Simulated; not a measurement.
# Phonon-limited resistivity of BaAlPd in the AlB2 type

Aim: how strongly do electrons couple to phonons in BaAlPd in the AlB2 type, and what resistivity does that give?

Main program and level: unnamed code; DFT PBE, scalar-relativistic, plane waves, PAW; PAW set soft_1.

The structure was built from a prototype and need not be the compound's stable phase.

### Step 1. Starting point

It takes space group P-6m2 (No. 187, hexagonal). The conventional cell has a = 4.703 Å, b = 4.703 Å, c = 4.938 Å, α = 90.00°, β = 90.00°, γ = 120.00°. Nearest to Ba lie 6 Pd at 3.67 Å and 6 Al at 3.67 Å. Nearest to Al lie 3 Pd at 2.72 Å and 6 Ba at 3.67 Å. Pd has 3 Al at 2.72 Å and 6 Ba at 3.67 Å nearest. Farther neighbours are not listed.

### Step 2. Relaxation

The structure is brought to rest under this functional.

Input file input.yaml:

```yaml
crystal:
  lattice:
    - [4.70278, 0.0, 0.0]
    - [-2.35139, 4.07272, 0.0]
    - [0.0, 0.0, 4.93792]
  atoms:
    - { symbol: Ba, position: [0.0, 0.0, 0.0] }
    - { symbol: Al, position: [0.33333333, 0.66666667, 0.5] }
    - { symbol: Pd, position: [0.66666667, 0.33333333, 0.5] }
kpoints:
  mp_grid: { grid: [9, 9, 6] }
hamiltonian:
  xc: pbe
  pseudopotentials: { kind: paw, paw: { folder: soft_1 } }
scf:
  occupations: { method: gaussian, width: 0.1 }
output:
  forces: true
  stress: true
  eigenvalues: true
relax:
  adjacent_minimum: "off"
  f_tol: 0.005
  max_steps: 80
  cell: { stress_tol: 0.05 }
```

The run is started by

```
$ dft run input.yaml --threads 4 --pin off --max-ram 12288MiB --backend cpu --events-out ev --progress --plain --runs-dir out
```

Numbers of over 12 decimals in the logs are rounded to 6 here.

Log:

```text
Engine: dft, x86_64-unknown-linux-gnu
Pseudopotentials: kind: paw
Pseudopotential: Ba, paw, valence charge 10, recommended cutoff 420 eV (normal), soft_1/Ba.paw
Pseudopotential: Al, paw, valence charge 3, recommended cutoff 420 eV (normal), soft_1/Al.paw
Pseudopotential: Pd, paw, valence charge 18, recommended cutoff 420 eV (normal), soft_1/Pd.paw
Functional definition: PBE
  parameter kappa = 0.804
  parameter beta = 0.066725
  exchange = pbe_x(kappa = kappa, mu = beta*pi^2/3)
  correlation = pbe_c(beta = beta)
Crystal: 3 atoms, lattice volume = 94.577 Å³
Basis set: ecut = 420 eV, 1847 PW (Γ), exchange–correlation on 64×64×72 points (8 copies of the dense FFT grid, shifted against one another)
Bands: 20, of which v1, the nominal top of the filled ones, is band 16 counted from 1 (15 counted from 0)
Symmetry: 12 space group operations
Space group: P-6m2 (ITA 187), of the structure as read, at distance tolerance 4.6e-5 Å
k-points: 48 of 486 (time reversal used)
Non-local potential: Ba, projectors of the file, l = 0: 3, l = 1: 2, l = 2: 2, l = 3: 2
Non-local potential: Al, projectors of the file, l = 0: 2, l = 1: 2, l = 2: 1
Non-local potential: Pd, projectors of the file, l = 0: 2, l = 1: 2, l = 2: 2, l = 3: 1
PAW form: soft (Blöchl's): semilocal exchange-correlation on the pseudo side does not see the compensation charge
PAW one-centre angular grid: Ba, 194 points (default); XC on 64 Gauss nodes
PAW one-centre angular grid: Al, 110 points (default); XC on 64 Gauss nodes
PAW one-centre angular grid: Pd, 590 points (default); XC on 64 Gauss nodes
Initial density: superposition of atomic densities (chi_scale 0.1, normalization cell, long waves kept (reshape's long-wave potential 0.00 eV rms))
Initial wavefunctions: pseudopotential atomic-orbital guess
Functional: x = pbe(κ = 0.804, μ = 0.219515), c = pbe(β = 0.066725)
SCF iter   1: F=—  HF=-13482.720766 eV  |F-HF|=—  |Δ(HF+E_count)|=         —  Δρ=3.82e-1  dr2=2.95e2  ethr=3.10e-3  ⟨swp⟩=9.2  Hψ=6519  notcnv=0
preconditioner: auto → Kerker (q_TF=auto, 2.265 Å⁻¹)  [metal: Δε(μ)=0.014 eV  Ē_g=7.681 eV  σ=0.100 eV  W_gap=0.08  n_scr=20 (ndim 8)  ℏωp=17.5 eV  f_vac=0.000  D(μ)=6.05/eV (n_scr^D=70)]
SCF iter   2: F=—  HF=-13461.842183 eV  |F-HF|=—  |Δ(HF+E_count)|=    2.09e1  Δρ=4.13e-2  dr2=3.21e0  ethr=3.10e-3  ⟨swp⟩=5.1  Hψ=3120  notcnv=0
SCF iter   3: F=—  HF=-13461.565613 eV  |F-HF|=—  |Δ(HF+E_count)|=   2.77e-1  Δρ=1.90e-2  dr2=7.34e-1  ethr=3.10e-3  ⟨swp⟩=2.4  Hψ=1618  notcnv=0  defer=5
SCF iter   4: F=—  HF=-13461.473591 eV  |F-HF|=—  |Δ(HF+E_count)|=   9.20e-2  Δρ=3.00e-3  dr2=2.61e-2  ethr=2.37e-3  ⟨swp⟩=3.2  Hψ=1528  notcnv=0  defer=7
SCF iter   5: F=—  HF=-13461.469429 eV  |F-HF|=—  |Δ(HF+E_count)|=   4.16e-3  Δρ=1.13e-3  dr2=4.48e-3  ethr=8.41e-5  ⟨swp⟩=2.0  Hψ=1504  notcnv=0  defer=11
SCF iter   6: F=—  HF=-13461.468306 eV  |F-HF|=—  |Δ(HF+E_count)|=   1.12e-3  Δρ=4.94e-4  dr2=4.54e-4  ethr=1.44e-5  ⟨swp⟩=2.1  Hψ=1351  notcnv=0  defer=11
SCF iter   7: F=—  HF=-13461.468258 eV  |F-HF|=—  |Δ(HF+E_count)|=   4.73e-5  Δρ=9.24e-5  dr2=1.70e-5  ethr=1.46e-6  ⟨swp⟩=2.3  Hψ=1363  notcnv=0  defer=11
SCF iter   8: F=—  HF=-13461.468274 eV  |F-HF|=—  |Δ(HF+E_count)|=   1.61e-5  Δρ=2.91e-5  dr2=1.39e-6  ethr=5.48e-8  ⟨swp⟩=2.0  Hψ=1442  notcnv=0  defer=11
SCF iter   9: F=—  HF=-13461.468274 eV  |F-HF|=—  |Δ(HF+E_count)|=   9.23e-8  Δρ=8.29e-6  dr2=1.95e-7  ethr=4.47e-9  ⟨swp⟩=2.4  Hψ=1465  notcnv=0  defer=11
SCF iter  10: F=-13461.468274 eV  HF=-13461.468274 eV  |F-HF|=5.90e-9  |Δ(HF+E_count)|=   2.43e-8  Δρ=2.53e-6  dr2=1.34e-8  ethr=3.23e-10  ⟨swp⟩=9.1  Hψ=5355  notcnv=0
SCF 1 converged in 10 iterations: F = -13461.468274 eV  dr2 = 1.34e-8
  greatest PAW one-centre occupation: 0.999 electrons in one spin orbital (limit 2), on the Pd atom at site 2 (counted from 0), in its partial waves of l = 0
relax step   1: F+E_penalty+E_count = -13461.46827419 eV  Δ(F+E_penalty+E_count) = +0.000e0 eV  max|allowed force component| = 9.560e-17 eV/Å  Δτ_max = 0.0000 Å  P = -4.549 GPa  Ω = 94.577 Å³  (10 SCF iters, dr2 threshold 1.00e-7 eV, accepted)
Crystal: 3 atoms, lattice volume = 85.246 Å³
Basis set: ecut = 420 eV, 1667 PW (Γ), exchange–correlation on 64×64×72 points (8 copies of the dense FFT grid, shifted against one another)
Initial density: handed on by an earlier stage of this run
Initial wavefunctions: those handed on with the density
iter 1 solved again at ethr=3.03e-3 eV; its pass at ethr=3.10e-3 eV (dr2=9.40e-1 eV) is discarded
SCF iter   1: F=—  HF=-13461.822852 eV  |F-HF|=—  |Δ(HF+E_count)|=         —  Δρ=2.38e-2  dr2=9.41e-1  ethr=3.03e-3  ⟨swp⟩=1.0  Hψ=6460  notcnv=0
preconditioner: auto → Kerker (q_TF=auto, 2.305 Å⁻¹)  [metal: Δε(μ)=0.024 eV  Ē_g=7.797 eV  σ=0.100 eV  W_gap=0.14  n_scr=20 (ndim 8)  ℏωp=18.4 eV  f_vac=0.000  D(μ)=2.14/eV (n_scr^D=20)]
SCF iter   2: F=—  HF=-13461.712191 eV  |F-HF|=—  |Δ(HF+E_count)|=   1.11e-1  Δρ=8.83e-3  dr2=1.67e-1  ethr=3.03e-3  ⟨swp⟩=1.8  Hψ=1028  notcnv=0
SCF iter   3: F=—  HF=-13461.684822 eV  |F-HF|=—  |Δ(HF+E_count)|=   2.74e-2  Δρ=2.56e-3  dr2=1.69e-2  ethr=5.38e-4  ⟨swp⟩=1.1  Hψ=1348  notcnv=0  defer=2
SCF iter   4: F=—  HF=-13461.681912 eV  |F-HF|=—  |Δ(HF+E_count)|=   2.91e-3  Δρ=6.35e-4  dr2=4.04e-4  ethr=5.44e-5  ⟨swp⟩=2.0  Hψ=1263  notcnv=0  defer=5
SCF iter   5: F=—  HF=-13461.681864 eV  |F-HF|=—  |Δ(HF+E_count)|=   4.89e-5  Δρ=1.42e-4  dr2=2.56e-5  ethr=1.30e-6  ⟨swp⟩=2.2  Hψ=1398  notcnv=0  defer=5
SCF iter   6: F=—  HF=-13461.681856 eV  |F-HF|=—  |Δ(HF+E_count)|=   7.13e-6  Δρ=2.67e-5  dr2=7.00e-7  ethr=8.27e-8  ⟨swp⟩=2.0  Hψ=1451  notcnv=0  defer=5
SCF iter   7: F=-13461.681856 eV  HF=-13461.681856 eV  |F-HF|=2.56e-8  |Δ(HF+E_count)|=   1.50e-8  Δρ=5.81e-6  dr2=7.17e-8  ethr=9.68e-10  ⟨swp⟩=7.0  Hψ=4661  notcnv=0
SCF 2 converged in 7 iterations: F = -13461.681856 eV  dr2 = 7.17e-8
relax step   2: F+E_penalty+E_count = -13461.68185638 eV  Δ(F+E_penalty+E_count) = -2.136e-1 eV  max|allowed force component| = 2.159e-17 eV/Å  Δτ_max = 0.0000 Å  P = -0.660 GPa  Ω = 85.246 Å³  energy of the carried Pulay correction = +1.210e-3 eV  (7 SCF iters, dr2 threshold 3.00e-7 eV, accepted)
Crystal: 3 atoms, lattice volume = 83.616 Å³
Basis set: ecut = 420 eV, 1643 PW (Γ), exchange–correlation on 64×64×72 points (8 copies of the dense FFT grid, shifted against one another)
iter 1 solved again at ethr=1.08e-4 eV; its pass at ethr=3.10e-3 eV (dr2=3.36e-2 eV) is discarded
SCF iter   1: F=—  HF=-13461.699435 eV  |F-HF|=—  |Δ(HF+E_count)|=         —  Δρ=4.65e-3  dr2=3.39e-2  ethr=1.08e-4  ⟨swp⟩=1.0  Hψ=6142  notcnv=0
preconditioner: auto → Kerker (q_TF=auto, 2.312 Å⁻¹)  [metal: Δε(μ)=0.071 eV  Ē_g=8.018 eV  σ=0.100 eV  W_gap=0.34  n_scr=20 (ndim 8)  ℏωp=18.6 eV  f_vac=0.000  D(μ)=1.97/eV (n_scr^D=8)]
SCF iter   2: F=—  HF=-13461.694464 eV  |F-HF|=—  |Δ(HF+E_count)|=   4.97e-3  Δρ=2.37e-3  dr2=3.25e-3  ethr=1.08e-4  ⟨swp⟩=2.0  Hψ=1226  notcnv=0
SCF iter   3: F=—  HF=-13461.693958 eV  |F-HF|=—  |Δ(HF+E_count)|=   5.06e-4  Δρ=8.42e-4  dr2=7.96e-4  ethr=1.05e-5  ⟨swp⟩=2.1  Hψ=1250  notcnv=0
SCF iter   4: F=—  HF=-13461.693803 eV  |F-HF|=—  |Δ(HF+E_count)|=   1.56e-4  Δρ=1.71e-4  dr2=3.81e-5  ethr=2.57e-6  ⟨swp⟩=2.5  Hψ=1512  notcnv=0
SCF iter   5: F=—  HF=-13461.693792 eV  |F-HF|=—  |Δ(HF+E_count)|=   1.00e-5  Δρ=2.92e-5  dr2=1.16e-6  ethr=1.23e-7  ⟨swp⟩=2.8  Hψ=1622  notcnv=0
SCF iter   6: F=-13461.693793 eV  HF=-13461.693793 eV  |F-HF|=1.08e-9  |Δ(HF+E_count)|=   2.22e-7  Δρ=5.74e-6  dr2=4.48e-8  ethr=9.68e-10  ⟨swp⟩=6.1  Hψ=4573  notcnv=0
SCF 3 converged in 6 iterations: F = -13461.693793 eV  dr2 = 4.48e-8
relax step   3: F+E_penalty+E_count = -13461.69379272 eV  Δ(F+E_penalty+E_count) = -1.194e-2 eV  max|allowed force component| = 6.476e-17 eV/Å  Δτ_max = 0.0000 Å  P = +0.566 GPa  Ω = 83.616 Å³  energy of the carried Pulay correction = +1.436e-3 eV  (6 SCF iters, dr2 threshold 3.00e-7 eV, accepted)
[...]
relax step   4: F+E_penalty+E_count = -13461.69591941 eV  Δ(F+E_penalty+E_count) = -2.127e-3 eV  max|allowed force component| = 5.860e-17 eV/Å  Δτ_max = 0.0000 Å  P = +0.151 GPa  Ω = 84.446 Å³  energy of the carried Pulay correction = +1.321e-3 eV  (6 SCF iters, dr2 threshold 3.00e-7 eV, accepted)
[...]
relax step   5: F+E_penalty+E_count = -13461.69621760 eV  Δ(F+E_penalty+E_count) = -2.982e-4 eV  max|allowed force component| = 1.141e-16 eV/Å  Δτ_max = 0.0000 Å  P = +0.003 GPa  Ω = 84.809 Å³  energy of the carried Pulay correction = +1.272e-3 eV  (6 SCF iters, dr2 threshold 1.64e-7 eV, accepted)
Basis set: ecut = 420 eV, 1667 PW (Γ), exchange–correlation on 60×60×72 points (8 copies of the dense FFT grid, shifted against one another)
Initial wavefunctions: pseudopotential atomic-orbital guess (no wavefunctions were taken with the density)
iter 1 solved again at ethr=1.45e-6 eV; its pass at ethr=3.10e-3 eV (dr2=4.51e-4 eV) is discarded
SCF iter   1: F=—  HF=-13461.694946 eV  |F-HF|=—  |Δ(HF+E_count)|=         —  Δρ=1.52e-4  dr2=3.11e-6  ethr=1.45e-6  ⟨swp⟩=2.8  Hψ=7455  notcnv=0
preconditioner: auto → Kerker (q_TF=auto, 2.307 Å⁻¹)  [metal: Δε(μ)=0.044 eV  Ē_g=8.035 eV  σ=0.100 eV  W_gap=0.24  n_scr=20 (ndim 8)  ℏωp=18.5 eV  f_vac=0.000  D(μ)=2.01/eV (n_scr^D=20)]
SCF iter   2: F=—  HF=-13461.694960 eV  |F-HF|=—  |Δ(HF+E_count)|=   1.34e-5  Δρ=7.59e-5  dr2=1.07e-6  ethr=1.00e-8  ⟨swp⟩=2.0  Hψ=1686  notcnv=0
SCF iter   3: F=—  HF=-13461.694964 eV  |F-HF|=—  |Δ(HF+E_count)|=   3.81e-6  Δρ=2.88e-5  dr2=2.71e-7  ethr=3.45e-9  ⟨swp⟩=2.0  Hψ=1297  notcnv=0
SCF iter   4: F=—  HF=-13461.694964 eV  |F-HF|=—  |Δ(HF+E_count)|=   3.77e-7  Δρ=4.02e-6  dr2=6.28e-9  ethr=8.75e-10  ⟨swp⟩=2.5  Hψ=1712  notcnv=0
SCF iter   5: F=—  HF=-13461.694964 eV  |F-HF|=—  |Δ(HF+E_count)|=   8.19e-9  Δρ=5.00e-7  dr2=4.64e-10  ethr=2.03e-11  ⟨swp⟩=2.0  Hψ=1325  notcnv=0
SCF iter   6: F=—  HF=-13461.694964 eV  |F-HF|=—  |Δ(HF+E_count)|=  4.91e-11  Δρ=1.73e-7  dr2=7.03e-11  ethr=1.50e-12  ⟨swp⟩=1.9  Hψ=1378  notcnv=0
SCF iter   7: F=-13461.694964 eV  HF=-13461.694964 eV  |F-HF|=5.46e-12  |Δ(HF+E_count)|=  1.82e-12  Δρ=4.73e-8  dr2=3.35e-12  ethr=1.00e-12  ⟨swp⟩=5.4  Hψ=3965  notcnv=0
SCF 6 converged in 7 iterations: F = -13461.694964 eV  dr2 = 3.35e-12
relax step   6: F+E_penalty+E_count = -13461.69496408 eV  Δ(F+E_penalty+E_count) = +1.254e-3 eV  max|allowed force component| = 1.141e-16 eV/Å  Δτ_max = 0.0000 Å  P = +0.002 GPa  Ω = 84.809 Å³  stress off target by 2.40e-2 GPa  SCF on the basis re-selected at this cell (its energy is not comparable with the rows above)  (7 SCF iters)
basis re-selected at this cell: Δ(F+E_penalty+E_count) = +1.254e-3 eV, ΔP = -0.001 GPa vs the last step (what re-selecting the basis moved, of the pressure what is left beyond the Pulay correction that the steps carried, after the strain that the cell walked since its last selection, with what the two solves' SCF thresholds leave and, on support functions, any second-order correction that the steps lacked; it is no measure of the basis error at this ecutwfc). The dense FFT grid was sized anew with the basis: this SCF ran on 30×30×36 points, the steps before it on 32×32×36, so part of this shift can come from that change (see relax.cell in the input reference). [rest of the remark cut]
SCF converged after 7 iterations
Free energy (F): -13461.694964 eV
Harris-Foulkes:  -13461.694964 eV  (|F-HF|=5.46e-12)
Internal energy: -13461.684921 eV  (E = F + TS)
E sigma→0 (E₀):  -13461.689943 eV
Entropy (-TS):   -0.010043 eV (-3.348 meV/atom)
Fermi energy:    9.224518 eV
--- Per-component energies (eV) ---
  E_band       = -364.394491
  E_kinetic    = 630.977782
  E_local      = -3640.303468  (includes V_loc(G=0)·N_el)
  E_nonlocal   = 473.046533
  E_hartree    = 1488.327563
  E_xc         = -373.337175
  E_vxc        = -330.927067  (∫ρ·V_xc dr)
  E_paw        = -9476.288705  (= ΣΔE_a)
  E_vpaw       = -473.843592  (= ΣTr[D̂ρ^β])
  E_aug_tail   = 0.000226  (compensation charges beyond the density's cutoff)
  E_ewald      = -2564.107676
  E_smearing   = -0.010043  (= −TS)
  E_closure    = 0.000000  (closes the sum)
  Σ components = -13461.694964   (vs F -13461.694964, Δ=0.00e0)
--- Forces (eV/Å), atoms counted from 1 ---
  atom   1  Ba     0.00000000     0.00000000     0.00000000
  atom   2  Al    -0.00000000    -0.00000000    -0.00000000
  atom   3  Pd     0.00000000    -0.00000000    -0.00000000
  max |Σ_I F_I| component: 2.45e-16 eV/Å
--- Stress (GPa, compression-positive) ---
       -0.008751       0.000000      -0.000000
       -0.000000      -0.008751       0.000000
       -0.000000       0.000000       0.024030
  P = ⅓ Tr σ = 0.0022 GPa (0.022 kbar)
--- Band table (eV; the first three rows and the last of 48) ---
  k-point 0: bands = [... 12 lower, 6.4775, 6.4775, 9.6519, 9.9952, 10.7412, 10.7412, 13.1089, 13.2008]
  k-point 1: bands = [... 12 lower, 6.4699, 6.4699, 8.6835, 10.7563, 10.8907, 10.8907, 12.9309, 12.9309]
  k-point 2: bands = [... 12 lower, 6.4478, 6.4478, 7.5640, 11.3345, 11.3345, 11.5901, 12.5801, 12.5801]
  k-point 47: bands = [... 12 lower, 6.2827, 6.8183, 7.2438, 8.8477, 9.4141, 10.1874, 13.7294, 13.8955]
--- Relaxed structure (5 steps of the walk, 5 accepted, 1 SCFs on fresh bases) ---
  F+E_penalty+E_count = -13461.69496408 eV   max|allowed force component| = 1.141e-16 eV/Å   (the final SCF, on the basis selected at the relaxed cell)
  cell:  # Å, volume = 84.8089 Å³
    - [4.401853, 0, 0.0]
    - [-2.200926, 3.812116, 0.0]
    - [0.0, 0.0, 5.054051]
  atoms:
    - { symbol: Ba, position: [0, 0, 0.0] }
    - { symbol: Al, position: [0.333333, 0.666667, 0.5] }
    - { symbol: Pd, position: [0.666667, 0.333333, 0.5] }
```

Elapsed: 19 s, on 4 threads of Intel Xeon Platinum 8488C (Sapphire Rapids), shared host; peak memory 0.65 GiB.

Step by step:

| step | energy less that of the first step (eV) | largest force component (eV/Å) | pressure (GPa) | volume (Å³) |
| --- | --- | --- | --- | --- |
| 1 | 0.0000 | 0.0000 | -4.55 | 94.58 |
| 2 | -0.2136 | 0.0000 | -0.66 | 85.25 |
| 3 | -0.2255 | 0.0000 | 0.57 | 83.62 |
| 4 | -0.2276 | 0.0000 | 0.15 | 84.45 |
| 5 | -0.2279 | 0.0000 | 0.00 | 84.81 |
| 6* | -0.2267 | 0.0000 | 0.00 | 84.81 |

Relaxation steps marked * repeat the geometry before them on a plane-wave basis chosen anew for their cell, so energy and pressure can jump there.

Forces are held to the 12 operations that the run works with; a distortion that breaks them can't arise in this run.

| conventional cell, symmetrised | before | after | change |
| --- | --- | --- | --- |
| a (Å) | 4.703 | 4.402 | -6.4 % |
| b (Å) | 4.703 | 4.402 | -6.4 % |
| c (Å) | 4.938 | 5.054 | +2.4 % |
| volume (Å³/atom) | 31.53 | 28.27 | -10.3 % |

Final coordinates:

```
Ba Al Pd
1.0
     4.40185    0.00000    0.00000
    -2.20093    3.81212    0.00000
     0.00000    0.00000    5.05405
Ba Al Pd
1 1 1
Direct
  0.00000 0.00000 0.00000
  0.33333 0.66667 0.50000
  0.66667 0.33333 0.50000
```

Numbers from this step:

```
pressure          : 0.002176 GPa
volume per atom   : 28.27 Å³/atom
metallic on mesh  : yes
gap on the k-mesh : 0 eV
```

The largest force is now zero by symmetry and the largest stress component 0.024 GPa.

### Step 3. Relaxing cell and atoms

The cell moved far, so the relaxation is started again from the new cell to confirm it.

input.yaml, the sections that differ from step 2:

```yaml
crystal:
  lattice:
    - [4.4018527542, 0.0, 0.0]
    - [-2.2009263771, 3.8121163089, 0.0]
    - [0.0, 0.0, 5.0540508927]
  atoms:
    - { symbol: Ba, position: [0.0, 0.0, 0.0] }
    - { symbol: Al, position: [0.3333333333, 0.6666666667, 0.5] }
    - { symbol: Pd, position: [0.6666666667, 0.3333333333, 0.5] }
# kpoints, hamiltonian, scf, output, relax: as in step 2
```

Log:

```text
[the first part of the log is left out]
  E_vxc        = -330.927069  (∫ρ·V_xc dr)
  E_paw        = -9476.288689  (= ΣΔE_a)
  E_vpaw       = -473.843587  (= ΣTr[D̂ρ^β])
  E_aug_tail   = 0.000226  (compensation charges beyond the density's cutoff)
  E_ewald      = -2564.107676
  E_smearing   = -0.010043  (= −TS)
  E_closure    = 0.000000  (closes the sum)
  Σ components = -13461.694964   (vs F -13461.694964, Δ=0.00e0)
[...]
--- Stress (GPa, compression-positive) ---
       -0.008748       0.000000       0.000000
        0.000000      -0.008748      -0.000000
        0.000000       0.000000       0.024030
  P = ⅓ Tr σ = 0.0022 GPa (0.022 kbar)
--- Band table (eV; the first three rows and the last of 48) ---
[...]
--- Relaxed structure (1 steps of the walk, 1 accepted, 1 SCFs on fresh bases) ---
[...]
cell:  # Å, volume = 84.8089 Å³
    - [4.401853, 0.0, 0.0]
    - [-2.200926, 3.812116, 0.0]
    - [0.0, 0.0, 5.0540508927]
  atoms:
    - { symbol: Ba, position: [0.0, 0.0, 0.0] }
    - { symbol: Al, position: [0.333333, 0.666667, 0.500000] }
    - { symbol: Pd, position: [0.666667, 0.333333, 0.500000] }
```

Wall time 3.8 s (4 threads); peak memory 0.62 GiB.

Little changed from the start: no atom moved by 0.005 Å and no cell edge by 0.1 %.

This step gave:

```yaml
pressure: 0.002178 GPa
```

The largest force is now zero by symmetry and the largest stress component 0.024 GPa.

### Step 4. Tight relaxation

No force is left; the cell is relaxed once more with another smearing and tight thresholds.

Changes to input.yaml since step 3:

```diff
@@ -15,3 +15,3 @@
 scf:
-  occupations: { method: gaussian, width: 0.1 }
+  occupations: { method: methfessel_paxton, width: 0.2 }
 output:
@@ -22,4 +22,4 @@
   adjacent_minimum: "off"
-  f_tol: 0.005
-  max_steps: 80
-  cell: { stress_tol: 0.05 }
+  f_tol: 0.001
+  max_steps: 60
+  cell: { stress_tol: 0.01 }
```

Log:

```text
[the first part of the log is left out]
  E_vxc        = -330.925079  (∫ρ·V_xc dr)
  E_paw        = -9476.287360  (= ΣΔE_a)
  E_vpaw       = -473.841833  (= ΣTr[D̂ρ^β])
  E_aug_tail   = 0.000228  (compensation charges beyond the density's cutoff)
  E_ewald      = -2562.899619
  E_smearing   = 0.003252  (= −TS)
  E_closure    = -0.000000  (closes the sum)
  Σ components = -13461.687590   (vs F -13461.687590, Δ=0.00e0)
[...]
--- Stress (GPa, compression-positive) ---
       -0.003906      -0.000000       0.000000
       -0.000000      -0.003906       0.000000
        0.000000       0.000000      -0.002404
  P = ⅓ Tr σ = -0.0034 GPa (-0.034 kbar)
--- Band table (eV; the first three rows and the last of 48) ---
[...]
--- Relaxed structure (3 steps of the walk, 3 accepted, 1 SCFs on fresh bases) ---
[...]
cell:  # Å, volume = 84.8747 Å³
    - [4.396800, 0.0, -1.571928826004689e-19]
    - [-2.198400, 3.807741, 0]
    - [-1.804832812434127e-19, 0.0, 5.069606]
  atoms:
    - { symbol: Ba, position: [0, 0, 0] }
    - { symbol: Al, position: [0.333333, 0.666667, 0.500000] }
    - { symbol: Pd, position: [0.666667, 0.333333, 0.500000] }
```

The job ended after 11 s (4 threads; peak memory 0.62 GiB).

The steps of the relaxation:

| step | energy less that of the first step (eV) | largest force component (eV/Å) | pressure (GPa) | volume (Å³) |
| --- | --- | --- | --- | --- |
| 1 | 0.0000 | 0.0000 | -0.01 | 84.81 |
| 2 | 0.0000 | 0.0000 | 0.00 | 84.83 |
| 3 | -0.0001 | 0.0000 | 0.00 | 84.87 |
| 4 | -0.0001 | 0.0000 | 0.00 | 84.87 |

The log counts 1 steps on a newly chosen plane-wave basis, not all of them marked here; energy and pressure can jump at such steps.

| conventional cell, symmetrised | before | after | change |
| --- | --- | --- | --- |
| a (Å) | 4.402 | 4.397 | -0.1 % |
| b (Å) | 4.402 | 4.397 | -0.1 % |
| c (Å) | 5.054 | 5.070 | +0.3 % |
| volume (Å³/atom) | 28.27 | 28.29 | +0.1 % |

Final coordinates:

```xyz
3
Lattice="4.3968 0.0000 0.0000 -2.1984 3.8077 0.0000 0.0000 0.0000 5.0696" Properties=species:S:1:pos:R:3 pbc="T T T"
Ba    0.0000    0.0000    0.0000
Al    0.0000    2.5385    2.5348
Pd    2.1984    1.2692    2.5348
```

Numbers from this step:

```yaml
pressure: -0.003405 GPa
volume_per_atom: 28.29 Å³/atom
```

The largest force is now zero by symmetry and the largest stress component 0.0039 GPa, small enough for phonons.

(Continued in part 2 of 4.)

[Logs are printed without paths, hosts, clocks, repeated set-up lines and the standing remarks that a program may print on its own settings, such as how far it seeks lower states.]

[Hosts, paths, dates, database ids (printed as entryN), source tags and the programs' standing remarks are cut or masked in the printed files.]
